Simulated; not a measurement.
## Formation energy and levels of the vacancy V_S in CdS (P6_3mc)

Charge states of V_S in CdS (P6_3mc), set against the band edges. Model: a cell of 72 host atoms with 1 S taken out.

Method: place-levels on r2SCAN runs: charge-transition levels and formation energies with image-charge correction and potential alignment at the atomic sites; PAW set soft_1.

## Step 1: Set-up

The cell holds 71 atoms: 36 Cd and 35 S. Its edges and angles: a = 12.492 Å, b = 12.492 Å, c = 13.535 Å, α = 90.0°, β = 90.0°, γ = 120.0°. It derives from CdS (space group P6_3mc). Nearest the centre at fractional (0.556, 0.444, 0.438): Cd61 at 2.54 Å, Cd30 at 2.54 Å, Cd37 at 2.54 Å, Cd33 at 2.55 Å, S63 at 4.15 Å, S32 at 4.15 Å, S59 at 4.15 Å, S28 at 4.15 Å.

Coordinates:

```xyz
71
Lattice="12.4917 0.0000 0.0000 -6.2458 10.8181 0.0000 0.0000 0.0000 13.5350" Properties=species:S:1:pos:R:3 pbc="T T T"
Cd    2.0819    1.2020    3.3845
Cd    0.0000    2.4040    0.0007
S     2.0819    1.2020    5.9344
S     0.0000    2.4040    2.5506
Cd    2.0819    1.2020   10.1520
Cd    0.0000    2.4040    6.7682
S     2.0819    1.2020   12.7019
S     0.0000    2.4040    9.3181
Cd    0.0000    4.8080    3.3845
Cd   -2.0819    6.0101    0.0007
S     0.0000    4.8080    5.9344
S    -2.0819    6.0101    2.5506
Cd    0.0000    4.8080   10.1520
Cd   -2.0819    6.0101    6.7682
S     0.0000    4.8080   12.7019
S    -2.0819    6.0101    9.3181
Cd   -2.0819    8.4141    3.3845
Cd   -4.1639    9.6161    0.0007
S    -2.0819    8.4141    5.9344
S    -4.1639    9.6161    2.5506
Cd   -2.0819    8.4141   10.1520
Cd   -4.1639    9.6161    6.7682
S    -2.0819    8.4141   12.7019
S    -4.1639    9.6161    9.3181
Cd    6.2458    1.2020    3.3845
Cd    4.1639    2.4040    0.0007
S     6.2458    1.2020    5.9344
S     4.1639    2.4040    2.5506
Cd    6.2458    1.2020   10.1520
Cd    4.1639    2.4040    6.7682
S     6.2458    1.2020   12.7019
S     4.1639    2.4040    9.3181
Cd    4.1639    4.8080    3.3845
Cd    2.0819    6.0101    0.0007
S     2.0819    6.0101    2.5506
Cd    4.1639    4.8080   10.1520
Cd    2.0819    6.0101    6.7682
S     4.1639    4.8080   12.7019
S     2.0819    6.0101    9.3181
Cd    2.0819    8.4141    3.3845
Cd    0.0000    9.6161    0.0007
S     2.0819    8.4141    5.9344
S     0.0000    9.6161    2.5506
Cd    2.0819    8.4141   10.1520
Cd    0.0000    9.6161    6.7682
S     2.0819    8.4141   12.7019
S     0.0000    9.6161    9.3181
Cd   10.4097    1.2020    3.3845
Cd    8.3278    2.4040    0.0007
S    10.4097    1.2020    5.9344
S     8.3278    2.4040    2.5506
Cd   10.4097    1.2020   10.1520
Cd    8.3278    2.4040    6.7682
S    10.4097    1.2020   12.7019
S     8.3278    2.4040    9.3181
Cd    8.3278    4.8080    3.3845
Cd    6.2458    6.0101    0.0007
S     8.3278    4.8080    5.9344
S     6.2458    6.0101    2.5506
Cd    8.3278    4.8080   10.1520
Cd    6.2458    6.0101    6.7682
S     8.3278    4.8080   12.7019
S     6.2458    6.0101    9.3181
Cd    6.2458    8.4141    3.3845
Cd    4.1639    9.6161    0.0007
S     6.2458    8.4141    5.9344
S     4.1639    9.6161    2.5506
Cd    6.2458    8.4141   10.1520
Cd    4.1639    9.6161    6.7682
S     6.2458    8.4141   12.7019
S     4.1639    9.6161    9.3181
```

The host's dielectric constants go in as inputs: (6.29, 6.29, 6.38) for the electrons alone, (9.82, 9.82, 10.49) with the ions, computed on the host (DFPT, PBEsol, on the r2SCAN cell), and a cell off the functional's own equilibrium shifts the ionic part.

The cell's shortest repeat is 12.5 Å.

## Step 2: Charge states

Levels follow from differences of total energies between charge states, each relaxed by itself.

Random displacements of about 0.05 Å break the site symmetry at the start, so that the relaxation can reach a distorted minimum if there is one. Forces are taken at one point at (¼, ¼, ¼). The cell holds 1 electron more than the neutral one, with a uniform background that keeps it neutral on the whole. The electron count is odd, so at least one spin is unpaired; this run locks the moment at 1 μB.

The sampling was tested on the host first: at the k-points planned (1x1x1 shifted 0.25 0.25 0.25) its energy lies -0.011 eV an atom from the dense-mesh value, under the bound of 0.02 eV set for this test; that bounds the host's error, not the defect's.

One of the inputs; charge, spin and start change from state to state.

qm1_M1.relax/input.yaml reads:

```yaml
crystal:
  lattice:
    - [4.16389211, -3.0e-08, 0.0]
    - [-2.08194603, 3.60603636, 0.0]
    - [0.0, 0.0, 6.76750658]
  atoms:
    - { symbol: Cd, position: [0.66666667, 0.33333333, 0.50010523] }
    - { symbol: Cd, position: [0.33333333, 0.66666667, 0.00010523] }
    - { symbol: S, position: [0.66666667, 0.33333333, 0.87689477] }
    - { symbol: S, position: [0.33333333, 0.66666667, 0.37689477] }
  supercell: [3, 3, 2]
  defects: [{ vacancy: 34 }]
total_charge: -1
basis:
  ecutwfc: 500
  xc_grid: 2
hamiltonian:
  xc: r2scan
  pseudopotentials: { kind: paw, paw: { folder: soft_1 } }
kpoints:
  mp_grid: { grid: [1, 1, 1], shift: [0.25, 0.25, 0.25] }
magnetization:
  spin_polarized: true
  initial_magnetization: 1
  spin_locking: { lock_magnetization: hard }
scf:
  occupations: { method: fixed }
  max_iter: 60
output:
  forces: true
  charged_corrections: { epsilon: [6.29, 6.29, 6.38], static_epsilon: [9.82, 9.82, 10.49] }
relax:
  f_tol: 0.02
  max_steps: 80
  random_displacement: { amplitude: 0.05, seed: 8464 }
checkpoint:
  write: "../qm1_M1.relax.run"
  compress: false
  write_wavefunctions: true
  write_every: 100000
```

Started as:

```console
> dft run input.yaml --threads 6 --pin off --max-ram 37683MiB --backend cuda --events-out ev --progress --plain --runs-dir out
```

The relaxed structure is kept and the sampling changed to a 2×2×2 shifted mesh.

The run of this state that the levels use, under r2SCAN:

qm1_M1.point/input.yaml reads:

```yaml
crystal:
  checkpoint: "../qm1_M1.relax.run"
  host: checkpoint
total_charge: -1
basis:
  ecutwfc: 500
  xc_grid: 2
hamiltonian:
  xc: r2scan
  pseudopotentials: { kind: paw, paw: { folder: soft_1 } }
kpoints:
  mp_grid: { grid: [2, 2, 2], shift: [0.5, 0.5, 0.5] }
magnetization:
  spin_polarized: true
  initial_magnetization: 1
  spin_locking: { lock_magnetization: hard }
scf:
  occupations: { method: fermi_dirac, width: 0.01 }
  max_iter: 60
output:
  forces: true
  eigenvalues: true
  charged_corrections:
    epsilon: [6.29, 6.29, 6.38]
    static_epsilon: [9.82, 9.82, 10.49]
    defect_position: [0.555556, 0.444444, 0.438447]
  eigenstates: { localisation: true }
  populations: true
  efg: {}
checkpoint:
  read: "../qm1_M1.relax.run"
  write: "../qm1_M1.point.run"
  compress: false
  write_wavefunctions: false
  write_every: 100000
```

Relaxations under r2SCAN at one point at (¼, ¼, ¼); times on 1 × NVIDIA H100 80GB HBM3 with 6 threads of AMD EPYC 7R13 (Zen 3), shared host:

| charge | moment (μB) | occupations | outcome | steps | largest displacement against the far atoms (Å) | time |
| --- | --- | --- | --- | --- | --- | --- |
| −1 | 1 | fixed | converged | 11 | 0.64 | 41 s |
| 0 | 0 | fixed | converged | 7 | 0.66 | 17 s |
| +1 | 1 | fixed | converged | 11 | 0.47 | 40 s |
| +2 | 0 | fixed | converged | 7 | 0.71 | 19 s |

Single points under r2SCAN at a 2×2×2 shifted mesh; times on 1 × NVIDIA H100 80GB HBM3 with 6 threads of AMD EPYC 7R13 (Zen 3), shared host:

| charge | moment (μB) | occupations | outcome | time |
| --- | --- | --- | --- | --- |
| −1 | 1 | fermi-dirac | converged | 38 s |
| 0 | 0 | fermi-dirac | converged | 17 s |
| +1 | 1 | fermi-dirac | converged | 49 s |
| +2 | 0 | fermi-dirac | converged | 21 s |

Distances (Å) from the ideal centre to the nearest atoms after relaxation with r2SCAN:

```csv
charge,moment (μB),1.,2.,3.,4.,5.,6.
−1,1,Cd 1.95,Cd 1.96,Cd 2.06,Cd 2.14,S 3.90,S 3.91
0,0,Cd 1.90,Cd 2.18,Cd 2.19,Cd 2.20,S 3.96,S 3.96
+1,1,Cd 2.31,Cd 2.40,Cd 3.00,Cd 3.01,S 3.99,S 4.03
+2,0,Cd 3.16,Cd 3.17,Cd 3.17,Cd 3.27,S 4.16,S 4.16
```

## Step 3: Levels against the band edges, r2SCAN

A charged cell interacts with its images and the background, and its potential has another zero than the host's. place-levels removes the first by a point-charge model, screened by the static dielectric constant since the ions have relaxed around the charge, and the second by comparing potentials at atoms far from the defect.

The host is a run of the defect-free crystal in the same cutoffs, grids and k-points, so that basis and sampling errors cancel in part in the differences. The host is run in a cell of 4 atoms on a matching mesh. Its band edges are searched through the zone by a band path, so the gap is smaller than, or equal to, that on the mesh. Chemical potentials are energies per atom of S (S12 rings, Pnnm, not the stable S8 form), run with the same functional and cutoff.

levels.point.yaml reads:

```yaml
host:
  run: host.point.run
states: [qm1_M1.point.run, q0.point.run, qp1_M1.point.run, qp2.point.run]
geometry_from:
  qm1_M1.point.run: qm1_M1.relax.run
  q0.point.run: q0.relax.run
  qp1_M1.point.run: qp1_M1.relax.run
  qp2.point.run: qp2.relax.run
  host.point.run: host.relax.run
chemical_potentials:
  S:
    energy: -905.804739
    dataset: "<sha256 of the dataset>"
epsilon: [6.29, 6.29, 6.38]
static_epsilon: [9.82, 9.82, 10.49]
vertical:
  - { from: qm1_M1.point.run, to: qm1_M1.point_neutral.run }
  - { from: qp1_M1.point.run, to: qp1_M1.point_neutral.run }
  - { from: qp2.point.run, to: qp2.point_neutral.run }
```

Started as:

```console
> dft place-levels levels.point.yaml -- --threads 6 --pin off --max-ram 37683MiB
```

Numbers of over 12 decimals in the logs are rounded to 6 here.

Log:

```text
[... repeated set-up lines and file paths are left out, and long positions are rounded to six places ...]
(+2/+1) 1.487 eV above the valence edge, 0.141 eV under the conduction edge; not on the lower envelope
(+1/0) 0.565 eV above the valence edge, 1.063 eV under the conduction edge; not on the lower envelope
(0/-1) 1.976 eV above the valence edge (+2.240 eV without the band-filling correction), in the conduction band
(+2/0) 1.026 eV above the valence edge, 0.602 eV under the conduction edge: charges between them are lowest nowhere
formation energy of charge +2: +1.052 eV with the Fermi level at the valence edge
formation energy of charge +1: +2.539 eV with the Fermi level at the valence edge
formation energy of charge 0: +3.104 eV with the Fermi level at the valence edge
formation energy of charge -1: +5.080 eV with the Fermi level at the valence edge
vertical -1 to 0: no energy, since no alignment is typed
  the change from vertical[0].from (qm1_M1.point.run) to vertical[0].to (qm1_M1.point_neutral.run): by its potential at epsilon [6.29, 6.29, 6.38] it stands at 0.544 0.460 0.444, with an rms radius of about 3.0 Å (1.4 2.2 1.4 Å across the planes of the cell's [...]
vertical +1 to 0: no energy, since no alignment is typed
  the change from vertical[1].from (qp1_M1.point.run) to vertical[1].to (qp1_M1.point_neutral.run): by its potential at epsilon [6.29, 6.29, 6.38] it stands at 0.522 0.479 0.414, with an rms radius of about 2.0 Å (1.1 1.1 1.4 Å across the planes of the cell's [...]
vertical +2 to 0: no energy, since no alignment is typed
  the change from vertical[2].from (qp2.point.run) to vertical[2].to (qp2.point_neutral.run): by its potential at epsilon [6.29, 6.29, 6.38] it stands at 0.532 0.467 0.476, with an rms radius of about 5.9 Å (3.3 3.3 3.6 Å across the planes of the cell's [...]
  edges by r2scan, gap 1.628 eV; the host is sampled to repeats of 24.98 Å
  the defect's cells are sampled to repeats of 24.98 Å, like sampling
  charge +2: -329430.0908 eV with its correction of +0.369 eV, at epsilon [9.82, 9.82, 10.49], aligned at sites: -0.1493 eV, mean over 33 atomic sites at or beyond 6.25 Å from the defect at [0.5556, 0.4444, 0.4384], with -0.003024 for the charge's moments and [...]
  charge +1: -329422.2938 eV with its correction of +0.044 eV, at epsilon [9.82, 9.82, 10.49], aligned at sites: -0.1225 eV, mean over 33 atomic sites at or beyond 6.25 Å from the defect at [0.5556, 0.4444, 0.4384], with -0.002283 for the charge's moments and [...]
  charge 0: +0.000 eV for its dipole among its images, +0.000 omitted
  charge -1: -329406.8694 eV with its correction of +0.242 eV, at epsilon [9.82, 9.82, 10.49], aligned at sites: -0.0749 eV, mean over 33 atomic sites at or beyond 6.25 Å from the defect at [0.5556, 0.4444, 0.4384], with +0.001823 for the charge's moments and [...]
  of states[3] (qp2.point.run): it parts from the run at its places by a charge that spreads by about 3.3 Å along one vector (1.9 Å or more is wide), by its potential at epsilon [6.29, 6.29, 6.38], taken for that of held ions (one typed too small widens it), [...]
  of states[2] (qp1_M1.point.run): its displacements don't fall off away from the defect: farther atoms stand 0.037 Å off the host's places. [...]
  of states[1] (q0.point.run): its displacements don't fall off away from the defect: farther atoms stand 0.037 Å off the host's places. [...]
  of states[0] (qm1_M1.point.run): it parts from the run at its places by a charge that spreads by about 2.2 Å along one vector (1.9 Å or more is wide), by its potential at epsilon [6.29, 6.29, 6.38], taken for that of held ions (one typed too small widens [...]
  of vertical[0].from (qm1_M1.point.run): its displacements don't fall off away from the defect: farther atoms stand 0.046 Å off the host's places. [...]
  of vertical[0].to (qm1_M1.point_neutral.run): its displacements don't fall off away from the defect: farther atoms stand 0.046 Å off the host's places. [...]
  of vertical[1].from (qp1_M1.point.run): its displacements don't fall off away from the defect: farther atoms stand 0.037 Å off the host's places. [...]
  of vertical[1].to (qp1_M1.point_neutral.run): its displacements don't fall off away from the defect: farther atoms stand 0.037 Å off the host's places. [...]
  of vertical[2].from (qp2.point.run): its displacements don't fall off away from the defect: farther atoms stand 0.031 Å off the host's places. [...]
  of vertical[2].to (qp2.point_neutral.run): its displacements don't fall off away from the defect: farther atoms stand 0.031 Å off the host's places. [...]
```

Run time: 0.44 s. Hardware: 6 threads of AMD EPYC 7R13 (Zen 3), shared host.

Under r2SCAN the gap is 1.63 eV, (+2/+1) 1.49, (+1/0) 0.56, (0/−1) 1.98 (outside the gap) (with band filling) eV; the steps are inverted, so the lowest state changes at (+2/0) 1.03 eV.

Levels between the charges placed, in eV above the valence top:

```csv
,gap (eV),(+2/+1),(+1/0),(0/−1)
r2SCAN,1.63,1.49,0.56,1.98
```

Corrections by state:

```csv
charge,moment (μB),image terms and alignment (eV),band filling (eV),ε used,"over the lowest of its charge, as the program ranks them, band filling apart (eV)"
+2,0.0,0.369,-,"principal values (9.82, 9.82, 10.49)",0.000
+1,1.0,0.044,-,"principal values (9.82, 9.82, 10.49)",0.000
0,0.0,0.000,-,-,0.000
−1,1.0,0.242,-0.264,"principal values (9.82, 9.82, 10.49)",0.000
```

The charged structures listed were also run neutral, and place-levels reads from each pair, by the potential or the spins, how wide the charge is by which they differ; that can be the carrier of either run.

```csv
charge,rms radius (Å),spread where it is widest against the cell (Å),wide from (Å),reading
+2,5.9,3.32,1.87,wide
+1,2.0,1.37,2.34,narrow
−1,3.0,2.25,1.87,wide
```

The neutral runs of these pairs need not share the spin of the lowest neutral state, and very wide values only mean spread over the cell.

From the program's caveats on the states, each cut to its opening words:

- charge +2: it parts from the run at its places by a charge that spreads by about 3.3 Å along one vector (1.9 Å or more is wide), by its potential at epsilon [6.29, 6.29, [...]
- charge +2: its displacements don't fall off away from the defect: farther atoms stand 0.031 Å off the host's places
- charge +1 (1 μB), 0: its displacements don't fall off away from the defect: farther atoms stand 0.037 Å off the host's places
- charge +1 (1 μB), −1 (1 μB): flagged: stability check not made
- charge −1 (1 μB): it parts from the run at its places by a charge that spreads by about 2.2 Å along one vector (1.9 Å or more is wide), by its potential at epsilon [6.29, 6.29, [...]
- charge −1 (1 μB): a band-filling correction moves a carrier to the host's band edge, which changes its energy by -0.264 eV
- charge −1 (1 μB): its displacements don't fall off away from the defect: farther atoms stand 0.046 Å off the host's places

The host's formation energy from the elements is -0.809 eV per atom; it sets how far the chemical potentials can move.

Limit set by the element alone; other compounds of these elements are not counted. Chemical potentials from the elements' reference states: Cd 0.00 eV, S -1.62 eV. Formation energies (Cd-rich), with the Fermi level at the valence top and at the conduction bottom (gap 1.63 eV):

```
charge  at valence top (eV)  at conduction bottom (eV)  correction included (eV)
    +2                -0.57                       2.69                      0.37
    +1                 0.92                       2.55                      0.04
     0                 1.49                       1.49                      0.00
    −1                 3.46                       1.83                     -0.02
```

| Fermi level (eV) | lowest formation energy (eV) |
| --- | --- |
| 0.00 | -0.57 |
| 0.15 | -0.27 |
| 0.30 | 0.03 |
| 0.44 | 0.32 |
| 0.59 | 0.62 |
| 0.74 | 0.91 |
| 0.89 | 1.21 |
| 1.04 | 1.49 |
| 1.18 | 1.49 |
| 1.33 | 1.49 |
| 1.48 | 1.49 |
| 1.63 | 1.49 |

[end of part 1 of 2]

[Logs are printed without paths, hosts, clocks, repeated set-up lines and the standing remarks that a program may print on its own settings, such as how far it seeks lower states.]

[Hosts, paths, dates, database ids (printed as entryN), source tags and the programs' standing remarks are cut or masked in the printed files.]

[Where a table of states has a column of steps, it counts the stored structures, which are thinned; the runs took as many ionic steps or more.]

[A defect's name tells the site on which it was built; relaxed atoms can leave that site.]

[For some hosts the program warned that the k-mesh of the response run may be too coarse for force constants and the static dielectric constant; such warnings are not shown here.]
